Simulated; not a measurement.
# Quasiparticle gap of MoSSe/MoSSe (bilayer of trigonal-prismatic sheets), part 2 of 2

Aim: the quasiparticle gap of MoSSe/MoSSe (bilayer of trigonal-prismatic sheets), starting from PBE.

PBE, then G0W0 on it, plane waves, PAW. Known limits of the many-body steps: finite bands, screening cutoff and k mesh; no spin-orbit coupling in G0W0.

So far. Step 2 (The PBE band structure): Over mesh and path the gap is 0.831 eV, from k = Γ to k = (0.167, 0.167, 0.000). The least direct gap found is 1.575 eV, at k = (0.333, 0.333, 0.000). On the 9×9×1 mesh alone the same run gives 0.867 eV, so that mesh misses an edge of PBE: 0.867 − 0.831 = +0.036 eV. The program's warnings for this run: xc potential rough in thin density. Step 3 (One-shot GW): Over 6 of 7 irreducible mesh points the G0W0 gap is 1.286 eV, from k = Γ to k = (0.167, 0.167, 0.000).

### 4. Spin-orbit coupling

This run has two-component orbitals with spin-orbit coupling.

This step: DFT, PBE with spin-orbit coupling, plane waves, PAW; PAW set soft_1.

The input, input.yaml:

```yaml
crystal:
  lattice:
    - [3.216814335, 0.0, 0.0]
    - [-1.6084071675, 2.7858429333, 0.0]
    - [0.0, 0.0, 41.9]
  atoms:
    - { symbol: Mo, position: [0.3333333333, 0.6666666667, 0.4295012401] }
    - { symbol: S, position: [0.6666666667, 0.3333333333, 0.4660014567] }
    - { symbol: Se, position: [0.6666666667, 0.3333333333, 0.388706206] }
    - { symbol: Mo, position: [0.6666666667, 0.3333333333, 0.5705244243] }
    - { symbol: S, position: [0.0, 0.0, 0.5339944824] }
    - { symbol: Se, position: [0.0, 0.0, 0.611293794] }
  periodic: [true, true, false]
kpoints:
  mp_grid: { grid: [9, 9, 1] }
  band_path:
    path:
      - [0.0, 0.0, 0.0]
      - [0.5, 0.0, 0.0]
      - [0.3333333333, 0.3333333333, 0.0]
      - [0.1666666667, 0.1666666667, 0.0]
    npoints: 1
hamiltonian:
  xc: pbe
  pseudopotentials: { kind: paw_fr, paw: { folder: soft_1 } }
scf:
  occupations: { method: fermi_dirac, width: 0.02 }
  n_extra_bands: 12
magnetization:
  noncollinear: true
  spin_orbit: true
output:
  eigenvalues: true
```

Started as:

```
> dft run input.yaml --threads 4 --pin off --max-ram 17510MiB --backend cpu --events-out ev --progress --plain --runs-dir out
```

Numbers of over 12 decimals in the logs are rounded to 6 here.

Output:

```text
[...]
non-collinear run that drives no moment, with spin-orbit: no starting moment large enough to seed its density (crystal.atoms[].spin), no starting occupations that ask for one, no magnetisation constraint and no magnetic field, so the semilocal B_xc is pinned to zero
Crystal: 6 atoms, lattice volume = 375.489 Å³
Basis set: ecut = 420 eV, 7461 PW (Γ)
Bands: 84, of which v1, the nominal top of the filled ones, is band 72 counted from 1 (71 counted from 0)
Symmetry: 6 space group operations + 6 with time reversal
[...]
k-points: 12 of 81 (time reversal used)
Projection manifold: j_resolved (fully-relativistic pseudo-atomic orbitals)
[...]
SCF iter   1: F=—  HF=-22664.097910 eV  |F-HF|=—  |Δ(HF+E_count)|=         —  Δρ=4.31e-2  dr2=1.09e1  dr2_m=0.00e0 (ungated)  ethr=3.10e-3  |M|=0.00e0 ∫|m|=0.00e0 μB  |m|>n=0.0e0 m-floor=0.0e0 τ_xc=0.0e0  β_m=0.30  ⟨swp⟩=12.2  Hψ=6644  notcnv=0
[...]
spin=Noncollinear: Resta preconditioning applied to the charge; magnetization (m_x, m_y, m_z) channels mix plain (no charge-response kernel on spin).
SCF iter   2: F=—  HF=-22662.056197 eV  |F-HF|=—  |Δ(HF+E_count)|=    2.04e0  Δρ=1.63e-2  dr2=1.52e0  dr2_m=0.00e0 (ungated)  ethr=3.10e-3  |M|=0.00e0 ∫|m|=0.00e0 μB  |m|>n=0.0e0 m-floor=0.0e0 τ_xc=0.0e0  β_m=0.32  ⟨swp⟩=4.0  Hψ=2138  notcnv=0  defer=74
[...]
SCF iter  12: F=-22661.662877 eV  HF=-22661.662877 eV  |F-HF|=3.01e-8  |Δ(HF+E_count)|=   7.17e-8  Δρ=4.15e-6  dr2=6.49e-8  dr2_m=0.00e0 (ungated)  ethr=1.39e-10  |M|=0.00e0 ∫|m|=0.00e0 μB  |m|>n=0.0e0 m-floor=0.0e0 τ_xc=0.0e0  ⟨swp⟩=16.1  Hψ=5822  notcnv=0
SCF 1 converged in 12 iterations: F = -22661.662877 eV  dr2 = 6.49e-8
[...]
SCF converged after 12 iterations
Magnetization: |M| = 0.0000 μB,  M = (+0.0000, +0.0000, +0.0000) μB
Absolute magnetization: 0.0000 μB (∫|m|)
  site 0: m = (+0.0000, +0.0000, +0.0000) μB, |m| = 0.0000 μB  (R = 0.99 Å)
  site 1: m = (+0.0000, +0.0000, +0.0000) μB, |m| = 0.0000 μB  (R = 0.99 Å)
  site 2: m = (+0.0000, +0.0000, +0.0000) μB, |m| = 0.0000 μB  (R = 1.04 Å)
  site 3: m = (+0.0000, +0.0000, +0.0000) μB, |m| = 0.0000 μB  (R = 0.99 Å)
  site 4: m = (+0.0000, +0.0000, +0.0000) μB, |m| = 0.0000 μB  (R = 0.99 Å)
  site 5: m = (+0.0000, +0.0000, +0.0000) μB, |m| = 0.0000 μB  (R = 1.04 Å)
Free energy (F): -22661.662877 eV
[...]
Internal energy: -22661.662877 eV  (E = F + TS)
E sigma→0 (E₀):  -22661.662877 eV
Fermi energy:    -4.064907 eV
[...]
--- Band table (eV; the first three rows and the last of 12) ---
  k-point 0: bands = [... 68 lower, -5.6320, -5.6320, -4.4795, -4.4795, -2.5029, -2.5029, -2.4286, -2.4286, ... 8 higher]
  k-point 1: bands = [... 68 lower, -5.6483, -5.6435, -4.8164, -4.8126, -2.7716, -2.7559, -2.6892, -2.6775, ... 8 higher]
  k-point 2: bands = [... 68 lower, -5.9136, -5.9022, -5.6179, -5.6049, -3.3958, -3.3844, -3.1634, -3.1533, ... 8 higher]
  k-point 11: bands = [... 68 lower, -5.3687, -5.2719, -5.2014, -5.1045, -3.6241, -3.6107, -3.5365, -3.5231, ... 8 higher]
```

Elapsed: 51 s, on 4 threads of Intel Xeon Platinum 8375C at 2.90GHz (Ice Lake), shared host; peak memory 2.6 GiB; 3.2 min of CPU time.

This step gave:

```
gap                             : 0.8221 eV
valence top at                  : Γ
conduction bottom at            : k = (0.167, 0.167, 0.000)
least direct gap                : 1.480 eV
cell height                     : 41.90 Å
thickness between outer atoms   : 9.326 Å
ionisation potential (top face) : 4.433 eV
electron affinity (top face)    : 3.611 eV
```

Over mesh and listed points the gap is 0.822 eV, from k = Γ to k = (0.167, 0.167, 0.000). The least direct gap found is 1.480 eV, at k = (0.333, 0.333, 0.000). On the 9×9×1 mesh alone the same run gives 0.855 eV, so that mesh misses an edge of PBE+SOC: 0.855 − 0.822 = +0.033 eV. PBE+SOC against PBE: 0.822 − 0.831 = −0.009 eV, with the same mesh, set of files (read in its fully relativistic form for the spin-orbit run) and cutoff, and both edges at the same k points. The spin-orbit run sees mesh and listed points alone, so its gap is an upper bound: the coupling can move an edge off these points, the more so as this crystal has no centre of inversion, and the change over the zone, its sign included where it is small, is not known.

### 5. The runs together

Each gap is the least one over the points named; times are wall times on shared hosts, not benchmarks. A G0W0 time includes the run's own self-consistent start. Runs with listed points see these and the mesh alone, so an edge that moves elsewhere is missed. Rows marked * are further runs, not shown as steps, whose inputs differ from the G0W0 step on the same start in the columns given; solver thresholds can differ too.

```tsv
level	mesh	files, cutoff	bands summed, screening	points	gap (eV)	valence top	conduction bottom	least direct gap (eV)	time
PBE	9×9×1	soft_1 PAW, 420 eV	-	mesh and path	0.831	Γ	(0.167, 0.167, 0.000)	1.575	19 s
PBE+SOC	9×9×1	soft_1 PAW, 420 eV	-	mesh and listed points	0.822	Γ	(0.167, 0.167, 0.000)	1.480	51 s
G0W0@PBE*	6×6×1	soft_1 PAW, 420 eV	259, 41 eV	6 of 7 irreducible mesh points	1.220	Γ	(0.167, 0.167, 0.000)	2.162	1.9 min
G0W0@PBE	6×6×1	soft_1 PAW, 420 eV	589, 75 eV	6 of 7 irreducible mesh points	1.286	Γ	(0.167, 0.167, 0.000)	2.139	9.6 min
```

### 6. Outcome

```json
{
 "PBE gap over mesh and path": "0.831 eV, from k = Γ to k = (0.167, 0.167, 0.000)",
 "G0W0@PBE gap over 6 of 7 irreducible mesh points": "1.286 eV, from k = Γ to k = (0.167, 0.167, 0.000)",
 "PBE+SOC gap over mesh and listed points": "0.822 eV",
 "GW settings": "6×6×1 mesh, 553 empty bands, screening to 75 eV, PAW set soft_1 files",
 "known limits": "finite bands, screening cutoff and k mesh; no spin-orbit coupling in G0W0"
}
```

Over 6 of 7 irreducible mesh points the G0W0 gap is 1.286 eV, from k = Γ to k = (0.167, 0.167, 0.000). The PBE gap of this run on the mesh is 0.833 eV. The two states that bound the G0W0 gap lie that far apart at the start, so the correction of the gap is 1.286 − 0.833 = +0.453 eV. The valence state moves by −4.423 − (−4.486) = +0.063 eV and the conduction state by −3.137 − (−3.654) = +0.517 eV, on the run's own scale; with 259 bands the edge states move by +0.419 and +0.806 eV, so the split between the edges depends on the bands and cutoff. Both edges that PBE shows over mesh and path lie at k points where levels were corrected. Levels at other points were not corrected, so a lower G0W0 gap elsewhere in the zone is not ruled out. From 259 bands and 41 eV to 589 bands and 75 eV the gap moves by 1.286 − 1.220 = +0.066 eV; bands and screening cutoff rise together, so their parts are not told apart. Two runs can't test a law of convergence, so the limit is not known. PBE+SOC against PBE: 0.822 − 0.831 = −0.009 eV, with the same mesh, set of files (read in its fully relativistic form for the spin-orbit run) and cutoff, and both edges at the same k points. The spin-orbit run sees mesh and listed points alone, so its gap is an upper bound: the coupling can move an edge off these points, the more so as this crystal has no centre of inversion, and the change over the zone, its sign included where it is small, is not known. What spin-orbit coupling does to the G0W0 levels was not computed, so no sum with the G0W0 gap is formed. The G0W0 runs are scalar-relativistic. No pair of G0W0 runs that differ in the mesh alone is shown (6×6×1 is a supercell whose nearest images lie 19 Å apart), so the error from the mesh is not known here. G0W0 is shown with one set of atomic data (soft_1 PAW), so the error from the files is not known here.

[Paths, hosts, dates, memory and timing lines, banners, echoed tables and standing remarks are left out of the program output.]

[Logs are printed without paths, hosts, clocks, repeated set-up lines and the standing remarks that a program may print on its own settings, such as how far it seeks lower states.]

[Runs of the session that timed out or met a known fault of the program may be left out.]

[Cells called generated may have been cut or substituted from an entry of the Crystallography Open Database or the Materials Project.]

[Hosts, paths, dates, database ids (printed as entryN), source tags and the programs' standing remarks are cut or masked in the printed files.]
